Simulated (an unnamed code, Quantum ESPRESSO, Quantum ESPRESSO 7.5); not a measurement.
# Charging 1T-TiS2, 1 layer

Wanted: the capacitance of 1T-TiS2, 1 layer by the effective screening medium.

Calculated with Quantum ESPRESSO 7.5; plane-wave DFT, LDA, GBRV ultrasoft pseudopotentials (geometry by the unnamed code with PAW datasets; geometry under PBE).

### 1. Starting point

The cell holds 3 atoms: 2 S and 1 Ti. Cell: a = 3.410 Å, b = 3.410 Å, c = 19.114 Å, α = 90.0°, β = 90.0°, γ = 120.0°. It derives from TiS2. Vacuum lies along c.

### 2. Geometry from the unnamed code

A relaxation in the unnamed code fixes the structure of this slab for the runs on it.

Input file input.yaml:

```yaml
crystal:
  lattice:
    - [3.41, 0.0, 0.0]
    - [-1.705, 2.9531466269, 0.0]
    - [0.0, 0.0, 19.1138828923]
  atoms:
    - { symbol: S, position: [0.6666666667, 0.3333333333, 0.4185439476] }
    - { symbol: Ti, position: [0.0, 0.0, 0.5] }
    - { symbol: S, position: [0.3333333333, 0.6666666667, 0.5814560524] }
kpoints:
  mp_grid: { grid: [12, 12, 1] }
hamiltonian:
  xc: pbe
scf:
  occupations: { method: fermi_dirac, width: 0.05 }
  convergence: { dr2_threshold: 1.0e-08 }
efield:
  axis: 3
  dipole_correction: true
  ramp_position: 0.97
  ramp_width: 0.04
relax:
  f_tol: 0.01
  cell: { fix: [c, alpha, beta] }
output:
  write_potential: true
  write_density: true
  volumetric_format: npy
```

Command:

```bash
$ dft run input.yaml --threads 4 --pin off --max-ram 8192MiB --backend cpu --events-out ev --progress --plain --runs-dir out
```

Numbers of over 12 decimals in the logs are rounded to 6 here.

The log of the run:

```text
Warning: relax.cell: scf.convergence.dr2_threshold = 1e-8 eV is looser than the 3e-10 eV advised for a relaxation that steers and ends on the stress (1e-10 eV for each atom of the cell: 3). What an SCF threshold leaves in a stress goes as its square root, and in the free energy as the threshold itself, and one threshold admits the most on a small cell: [figures from the program's tests cut] Set scf.convergence.dr2_threshold to 3e-10 eV or tighter. The threshold is an SCF's pass mark: one that does not reach it within its budget of iterations ends unconverged, or closes short of it on a stop that the run arms, and scf.convergence.dr2_threshold's page says what that costs each kind of run
Engine: dft, aarch64-unknown-linux-gnu
Pseudopotentials: kind: paw
Pseudopotential: S, paw, valence charge 6, recommended cutoff 420 eV (normal), S.paw
Pseudopotential: Ti, paw, valence charge 12, recommended cutoff 420 eV (normal), Ti.paw
Functional definition: PBE
  parameter kappa = 0.804
  parameter beta = 0.066725
  exchange = pbe_x(kappa = kappa, mu = beta*pi^2/3)
  correlation = pbe_c(beta = beta)
Crystal: 3 atoms, lattice volume = 192.481 Å³
Basis set: ecut = 420 eV, 3723 PW (Γ), exchange–correlation on 48×48×256 points (8 copies of the dense FFT grid, shifted against one another)
Bands: 16, of which v1, the nominal top of the filled ones, is band 12 counted from 1 (11 counted from 0)
Symmetry: 6 space group operations
k-points: 19 of 144 (time reversal used)
Non-local potential: S, projectors of the file, l = 0: 2, l = 1: 2, l = 2: 2
Non-local potential: Ti, projectors of the file, l = 0: 3, l = 1: 2, l = 2: 3, l = 3: 1
PAW form: soft (Blöchl's): semilocal exchange-correlation on the pseudo side does not see the compensation charge
PAW one-centre angular grid: S, 110 points (default); XC on 64 Gauss nodes
PAW one-centre angular grid: Ti, 590 points (default); XC on 64 Gauss nodes
Initial density: superposition of atomic densities (neutral atoms: chi_scale 0, normalization atom), corrected by the library's trained network
Initial wavefunctions: pseudopotential atomic-orbital guess
Functional: x = pbe(κ = 0.804, μ = 0.219515), c = pbe(β = 0.066725)
SCF iter   1: F=—  HF=-4307.483660 eV  |F-HF|=—  |Δ(HF+E_count)|=         —  Δρ=1.20e-3  dr2=4.76e-3  ethr=1.77e-3  p=0.000 e·Å  D=3.52e-4 V/Å  ΔV_dip=-0.01 eV  dr2_dipole=1.01e-6  V_vac-E_F(+/−)=5.94/5.95 eV  ⟨swp⟩=8.2  Hψ=1951  notcnv=0
efield: sawtooth ramp at fractional position 0.9700 (set: `efield.ramp_position`, or a place that a band, a saddle search or an elastic batch's reference lends), width 0.0400; the density the first Hamiltonian is built on has a dipole p = 0.000 e·Å; the dipole correction subtracts the counter field D = 3.52e-4 V/Å, which shifts the + side's vacuum level by -0.01 eV against the − side's; the planar-averaged density in the ramp window peaks in size at 4.1e-5 e/Å³
preconditioner: auto → LDOS  [metal: Δε(μ)=0.108 eV  Ē_g=6.576 eV  σ=0.050 eV  W_gap=0.43  n_scr=10 (ndim 8)  ℏωp=10.7 eV  f_vac=0.649  D(μ)=0.72/eV (n_scr^D=4)  β→1.0]
SCF iter   2: F=—  HF=-4307.488416 eV  |F-HF|=—  |Δ(HF+E_count)|=   4.76e-3  Δρ=1.89e-3  dr2=1.92e-2  ethr=1.98e-5  p=-0.000 e·Å  D=-2.01e-4 V/Å  ΔV_dip=0.00 eV  dr2_dipole=2.66e-6  V_vac-E_F(+/−)=5.99/5.99 eV  ⟨swp⟩=3.3  Hψ=836  notcnv=0
SCF iter   3: F=—  HF=-4307.486548 eV  |F-HF|=—  |Δ(HF+E_count)|=   1.87e-3  Δρ=3.53e-4  dr2=5.86e-4  ethr=1.98e-5  p=0.000 e·Å  D=1.21e-5 V/Å  ΔV_dip=-0.00 eV  dr2_dipole=9.53e-9  V_vac-E_F(+/−)=5.91/5.91 eV  ⟨swp⟩=2.0  Hψ=494  notcnv=0
SCF iter   4: F=—  HF=-4307.486508 eV  |F-HF|=—  |Δ(HF+E_count)|=   4.01e-5  Δρ=5.35e-5  dr2=1.85e-5  ethr=2.44e-6  p=0.000 e·Å  D=3.16e-5 V/Å  ΔV_dip=-0.00 eV  dr2_dipole=5.10e-8  V_vac-E_F(+/−)=5.91/5.91 eV  ⟨swp⟩=2.1  Hψ=365  notcnv=0
SCF iter   5: F=—  HF=-4307.486471 eV  |F-HF|=—  |Δ(HF+E_count)|=   3.71e-5  Δρ=2.23e-5  dr2=1.19e-6  ethr=7.72e-8  p=-0.000 e·Å  D=-1.18e-5 V/Å  ΔV_dip=0.00 eV  dr2_dipole=1.01e-8  V_vac-E_F(+/−)=5.92/5.92 eV  ⟨swp⟩=2.1  Hψ=455  notcnv=0
SCF iter   6: F=—  HF=-4307.486467 eV  |F-HF|=—  |Δ(HF+E_count)|=   3.63e-6  Δρ=3.43e-6  dr2=1.83e-8  ethr=4.95e-9  p=0.000 e·Å  D=6.73e-6 V/Å  ΔV_dip=-0.00 eV  dr2_dipole=1.26e-9  V_vac-E_F(+/−)=5.92/5.92 eV  ⟨swp⟩=2.1  Hψ=444  notcnv=0
SCF iter   7: F=-4307.486467 eV  HF=-4307.486467 eV  |F-HF|=2.85e-8  |Δ(HF+E_count)|=   2.80e-7  Δρ=1.15e-6  dr2=4.77e-9  ethr=4.17e-11  p=-0.000 e·Å  D=-1.80e-6 V/Å  ΔV_dip=0.00 eV  dr2_dipole=1.00e-9  V_vac-E_F(+/−)=5.92/5.92 eV  ⟨swp⟩=9.8  Hψ=2014  notcnv=0
SCF 1 converged in 7 iterations: F = -4307.486467 eV  dr2 = 4.77e-9
  greatest PAW one-centre occupation: 0.999 electrons in one spin orbital (limit 2), on the Ti atom at site 1 (counted from 0), in its partial waves of l = 0
relax step   1: F+E_penalty+E_count = -4307.48646727 eV  Δ(F+E_penalty+E_count) = +0.000e0 eV  max|allowed force component| = 1.477e0 eV/Å  Δτ_max = 0.0000 Å  P = -2.278 GPa  Ω = 192.481 Å³  fix = [c, alpha, beta]  reactions: c -3.827 GPa  (7 SCF iters, accepted)
Crystal: 3 atoms, lattice volume = 196.461 Å³
Basis set: ecut = 420 eV, 3831 PW (Γ), exchange–correlation on 48×48×256 points (8 copies of the dense FFT grid, shifted against one another)
Initial density: handed on by an earlier stage of this run
Initial wavefunctions: those handed on with the density
iter 1 solved again at ethr=8.08e-4 eV; its pass at ethr=3.10e-3 eV (dr2=1.94e-1 eV) is discarded
SCF iter   1: F=—  HF=-4307.701912 eV  |F-HF|=—  |Δ(HF+E_count)|=         —  Δρ=6.85e-3  dr2=2.33e-1  ethr=8.08e-4  p=-0.000 e·Å  D=-1.78e-6 V/Å  ΔV_dip=0.00 eV  dr2_dipole=1.09e-9  V_vac-E_F(+/−)=5.91/5.91 eV  ⟨swp⟩=1.2  Hψ=2437  notcnv=0
efield: sawtooth ramp at fractional position 0.9700 (set: `efield.ramp_position`, or a place that a band, a saddle search or an elastic batch's reference lends), width 0.0400; the density the first Hamiltonian is built on has a dipole p = -0.000 e·Å; the dipole correction subtracts the counter field D = -1.78e-6 V/Å, which shifts the + side's vacuum level by +0.00 eV against the − side's; the planar-averaged density in the ramp window peaks in size at 2.6e-6 e/Å³
eigensolver tolerance schedule calibrated: the retry pair's looser diagonalisation under-reported the residual by θ = 0.17 (0.28/decade); ethr = c·dr2/N_el runs at the constant in force after the calibration composes with the one it found (an armed cap, an earlier calibration), c = 1.2e-2
[...]
SCF iter   3: F=—  HF=-4307.693607 eV  |F-HF|=—  |Δ(HF+E_count)|=   2.07e-2  Δρ=1.05e-3  dr2=4.10e-3  ethr=7.61e-5  p=0.000 e·Å  D=4.65e-6 V/Å  ΔV_dip=-0.00 eV  dr2_dipole=1.10e-10  V_vac-E_F(+/−)=5.81/5.81 eV  ⟨swp⟩=3.1  Hψ=619  notcnv=0
SCF iter   4: F=—  HF=-4307.693131 eV  |F-HF|=—  |Δ(HF+E_count)|=   4.75e-4  Δρ=1.17e-4  dr2=4.59e-5  ethr=1.71e-5  p=0.000 e·Å  D=3.24e-7 V/Å  ΔV_dip=-0.00 eV  dr2_dipole=2.92e-10  V_vac-E_F(+/−)=5.81/5.81 eV  ⟨swp⟩=1.9  Hψ=367  notcnv=0
SCF iter   5: F=—  HF=-4307.693079 eV  |F-HF|=—  |Δ(HF+E_count)|=   5.22e-5  Δρ=2.64e-5  dr2=1.73e-6  ethr=1.91e-7  p=0.000 e·Å  D=4.15e-6 V/Å  ΔV_dip=-0.00 eV  dr2_dipole=5.83e-11  V_vac-E_F(+/−)=5.81/5.81 eV  ⟨swp⟩=2.9  Hψ=596  notcnv=0
SCF iter   6: F=—  HF=-4307.693074 eV  |F-HF|=—  |Δ(HF+E_count)|=   5.38e-6  Δρ=5.56e-6  dr2=5.46e-8  ethr=7.21e-9  p=0.000 e·Å  D=1.18e-6 V/Å  ΔV_dip=-0.00 eV  dr2_dipole=1.48e-10  V_vac-E_F(+/−)=5.81/5.81 eV  ⟨swp⟩=2.3  Hψ=445  notcnv=0
SCF iter   7: F=-4307.693074 eV  HF=-4307.693074 eV  |F-HF|=2.93e-9  |Δ(HF+E_count)|=   6.72e-8  Δρ=1.00e-6  dr2=2.42e-9  ethr=4.17e-11  p=0.000 e·Å  D=5.85e-6 V/Å  ΔV_dip=-0.00 eV  dr2_dipole=3.70e-10  V_vac-E_F(+/−)=5.81/5.81 eV  ⟨swp⟩=9.7  Hψ=2066  notcnv=0
SCF 3 converged in 7 iterations: F = -4307.693074 eV  dr2 = 2.42e-9
relax step   3: F+E_penalty+E_count = -4307.69307402 eV  Δ(F+E_penalty+E_count) = -2.738e-2 eV  max|allowed force component| = 4.085e-2 eV/Å  Δτ_max = 0.0565 Å  P = -0.164 GPa  Ω = 194.138 Å³  energy of the carried Pulay correction = -2.417e-5 eV  fix = [c, alpha, beta]  reactions: c -0.096 GPa  (7 SCF iters, accepted)
[...]
relax step   4: F+E_penalty+E_count = -4307.69377409 eV  Δ(F+E_penalty+E_count) = -7.001e-4 eV  max|allowed force component| = 7.852e-3 eV/Å  Δτ_max = 0.0008 Å  P = -0.039 GPa  Ω = 193.200 Å³  energy of the carried Pulay correction = -1.052e-5 eV  fix = [c, alpha, beta]  reactions: c -0.019 GPa  (6 SCF iters, accepted)
Initial wavefunctions: pseudopotential atomic-orbital guess (no wavefunctions were taken with the density)
iter 1 solved again at ethr=9.25e-7 eV; its pass at ethr=3.10e-3 eV (dr2=2.22e-4 eV) is discarded
SCF iter   1: F=—  HF=-4307.693614 eV  |F-HF|=—  |Δ(HF+E_count)|=         —  Δρ=2.29e-5  dr2=2.83e-8  ethr=9.25e-7  p=0.000 e·Å  D=3.44e-6 V/Å  ΔV_dip=-0.00 eV  dr2_dipole=4.70e-11  V_vac-E_F(+/−)=5.80/5.80 eV  ⟨swp⟩=3.7  Hψ=2841  notcnv=0
efield: sawtooth ramp at fractional position 0.9700 (set: `efield.ramp_position`, or a place that a band, a saddle search or an elastic batch's reference lends), width 0.0400; the density the first Hamiltonian is built on has a dipole p = 0.000 e·Å; the dipole correction subtracts the counter field D = 3.44e-6 V/Å, which shifts the + side's vacuum level by -0.00 eV against the − side's; the planar-averaged density in the ramp window peaks in size at 2.6e-6 e/Å³
eigensolver tolerance schedule: the retry pair's looser diagonalisation over-reported the residual by 7851.38 of it (diagonalisation noise at an unbounded share of the residual, at the tolerance the schedule requests for it); recorded, not acted on — ethr = c·dr2/N_el stays at c = 1.0e-1
preconditioner: auto → LDOS  [insulator: Δε(μ)=0.393 eV  Ē_g=6.880 eV  σ=0.050 eV  W_gap=0.55  n_scr=10 (ndim 8)  ℏωp=10.7 eV  f_vac=0.663  D(μ)=0.41/eV (n_scr^D=2)  ε∞_Penn≈3.4  β→1.0]
SCF iter   2: F=—  HF=-4307.693783 eV  |F-HF|=—  |Δ(HF+E_count)|=   1.69e-4  Δρ=2.90e-6  dr2=1.80e-8  ethr=1.18e-10  p=-0.000 e·Å  D=-1.26e-7 V/Å  ΔV_dip=0.00 eV  dr2_dipole=2.66e-10  V_vac-E_F(+/−)=5.80/5.80 eV  ⟨swp⟩=4.1  Hψ=864  notcnv=0
SCF iter   3: F=-4307.693783 eV  HF=-4307.693780 eV  |F-HF|=3.08e-6  |Δ(HF+E_count)|=   3.08e-6  Δρ=1.37e-6  dr2=5.17e-9  ethr=4.17e-11  p=0.000 e·Å  D=4.63e-6 V/Å  ΔV_dip=-0.00 eV  dr2_dipole=2.11e-10  V_vac-E_F(+/−)=5.80/5.80 eV  ⟨swp⟩=9.9  Hψ=2453  notcnv=0
SCF 5 converged in 3 iterations: F = -4307.693783 eV  dr2 = 5.17e-9
relax step   5: F+E_penalty+E_count = -4307.69378348 eV  Δ(F+E_penalty+E_count) = -9.382e-6 eV  max|allowed force component| = 7.892e-3 eV/Å  Δτ_max = 0.0000 Å  P = -0.039 GPa  Ω = 193.200 Å³  fix = [c, alpha, beta]  reactions: c -0.018 GPa  stress off target by 4.86e-2 GPa on what of the cell is left free  SCF on the basis re-selected at this cell (its energy is not comparable with the rows above)  (3 SCF iters)
basis re-selected at this cell: Δ(F+E_penalty+E_count) = -9.382e-6 eV, ΔP = +0.000 GPa vs the last step (what re-selecting the basis moved, of the pressure what is left beyond the Pulay correction that the steps carried, after the strain that the cell walked since its last selection, with what the two solves' SCF thresholds leave and, on support functions, any second-order correction that the steps lacked; it is no m [...]
WARN: The input density's exchange-correlation potential varies sharply where the density is thin. Do not read a vacuum level from v_tot or v_xc, or from such a field of the output density. On a cell that repeats whose density bears no net charge and no dipole along the vacuum's axis use v_es (v_loc + v_h of the components); under efield.dipole_correction with no amplitude use v_es + v_field, which holds any external [...]
SCF converged after 3 iterations
Free energy (F): -4307.693783 eV
Harris-Foulkes:  -4307.693780 eV  (|F-HF|=3.08e-6)
Internal energy: -4307.690318 eV  (E = F + TS)
E sigma→0 (E₀):  -4307.692051 eV
Entropy (-TS):   -0.003465 eV (-1.155 meV/atom)
Fermi energy:    -1.758221 eV
Dipole field:    D = -0.000015 V/Å  (p = -0.000016 e·Å, saw-weighted, corrected)
Work function:   Φ+ = 5.7989 eV   Φ− = 5.7986 eV
Levels:          The Fermi level and band energies are counted from a zero that moves with the ramp; work functions are not
--- Per-component energies (eV) ---
  E_band       = -444.015682
  E_kinetic    = 484.539397
  E_local      = -11596.387453  (includes V_loc(G=0)·N_el)
  E_nonlocal   = 62.586503
  E_hartree    = 5540.451910
  E_xc         = -292.103372
  E_vxc        = -297.290378  (∫ρ·V_xc dr)
  E_paw        = -2246.702633  (= ΣΔE_a)
  E_vpaw       = -178.362757  (= ΣTr[D̂ρ^β])
  E_aug_tail   = 0.000134  (compensation charges beyond the density's cutoff)
  E_efield     = 0.000000  (sawtooth field / dipole correction)
  E_vefield    = 0.000070  (∫n·V_field dr)
  E_ewald      = 3739.925196
  E_smearing   = -0.003465  (= −TS)
  E_closure    = 0.000000  (closes the sum)
  Σ components = -4307.693783   (vs F -4307.693783, Δ=0.00e0)
--- Forces (eV/Å), atoms counted from 1 ---
  atom   1  S      0.00000000    -0.00000000     0.00789568
  atom   2  Ti     0.00000000     0.00000000    -0.00000465
  atom   3  S     -0.00000000     0.00000000    -0.00788001
  max |Σ_I F_I| component: 1.10e-5 eV/Å
--- Stress (GPa, compression-positive) ---
       -0.048624       0.000000       0.000000
        0.000000      -0.048624       0.000000
        0.000000       0.000000      -0.018420
  P = ⅓ Tr σ = -0.0386 GPa (-0.386 kbar)
--- Band table (eV; the first three rows and the last of 19) ---
  k-point 0: bands = [... 8 lower, -4.5226, -3.1546, -1.7489, -1.7489, -1.3138, -1.3138, -0.6674, 1.8478]
  k-point 1: bands = [... 8 lower, -4.4938, -2.9514, -2.4409, -2.1417, -1.1439, -0.9365, -0.5114, 1.5545]
  k-point 2: bands = [... 8 lower, -4.4262, -3.5502, -2.7052, -2.6208, -1.2014, -0.5208, -0.2414, 1.1343]
  k-point 18: bands = [... 8 lower, -5.7681, -4.3832, -4.1431, -4.1431, -0.6437, -0.1577, -0.1577, 1.4431]
--- Relaxed structure (4 steps of the walk, 4 accepted, 1 SCFs on fresh bases) ---
  F+E_penalty+E_count = -4307.69378348 eV   max|allowed force component| = 7.892e-3 eV/Å   (the final SCF, on the basis selected at the relaxed cell)
  cell:  # Å, volume = 193.2005 Å³
    - [3.416366, 0.0, 0]
    - [-1.708183, 2.958659, 0]
    - [0, 0, 19.1138828923]
  atoms:
    - { symbol: S, position: [0.666667, 0.333333, 0.425734] }
    - { symbol: Ti, position: [0, 0, 0.500000] }
    - { symbol: S, position: [0.333333, 0.666667, 0.574266] }
```

Elapsed: 6 s, on 4 threads of Arm Neoverse V2, shared host; peak memory 0.44 GiB; 22 s of CPU time.

The steps of the relaxation:

```tsv
step	energy less that of the first step (eV)	largest force component (eV/Å)	pressure (GPa)	volume (Å³)
1	0.0000	1.4767	-2.28	192.48
2	-0.1792	0.5346	0.56	196.46
3	-0.2066	0.0409	-0.16	194.14
4	-0.2073	0.0079	-0.04	193.20
5*	-0.2073	0.0079	-0.04	193.20
```

Relaxation steps marked * repeat the geometry before them on a plane-wave basis chosen anew for their cell, so energy and pressure can jump there.

Forces are held to the 6 operations that the run works with; a distortion that breaks them can't arise in this run.

```tsv
cell as run	before	after	change
a (Å)	3.410	3.416	+0.2 %
b (Å)	3.410	3.416	+0.2 %
```

The atoms that moved most (Å, along periodic axes as changes of fractional coordinates times the final cell, across vacuum about the mean position):

```tsv
atom	dx	dy	dz	length
S1	0.000	0.000	0.137	0.137
S3	0.000	0.000	-0.137	0.137
```

Final coordinates:

```xyz
3
Lattice="3.4164 0.0000 0.0000 -1.7082 2.9587 0.0000 0.0000 0.0000 19.1139" Properties=species:S:1:pos:R:3
S     1.7082    0.9862    8.1374
Ti    0.0000    0.0000    9.5569
S     0.0000    1.9724   10.9765
```

Numbers from this step:

| Property | Result |
| --- | --- |
| free energy | -4307.6938 eV |
| energy at zero smearing | -4307.6921 eV |
| smearing term TS | 0.003465 eV |
| Fermi energy | -1.758 eV |
| gap by band count | 0.06819 eV |
| symmetry operations | 6 |
| work function of the upper face | 5.799 eV |
| work function of the lower face | 5.799 eV |
| dipole along the normal | -1.63e-5 e·Å |

(Part 1 of 5 ends here.)

[Logs are printed without paths, hosts, clocks, repeated set-up lines and the standing remarks that a program may print on its own settings, such as how far it seeks lower states.]

[Hosts, paths, dates, database ids (printed as entryN), source tags and the programs' standing remarks are cut or masked in the printed files.]

[Maps of the electrostatic potential energy from the unnamed code leave out the sawtooth potential of an applied field or a dipole correction, so their vacuum need not be flat; planar profiles and work functions include it.]
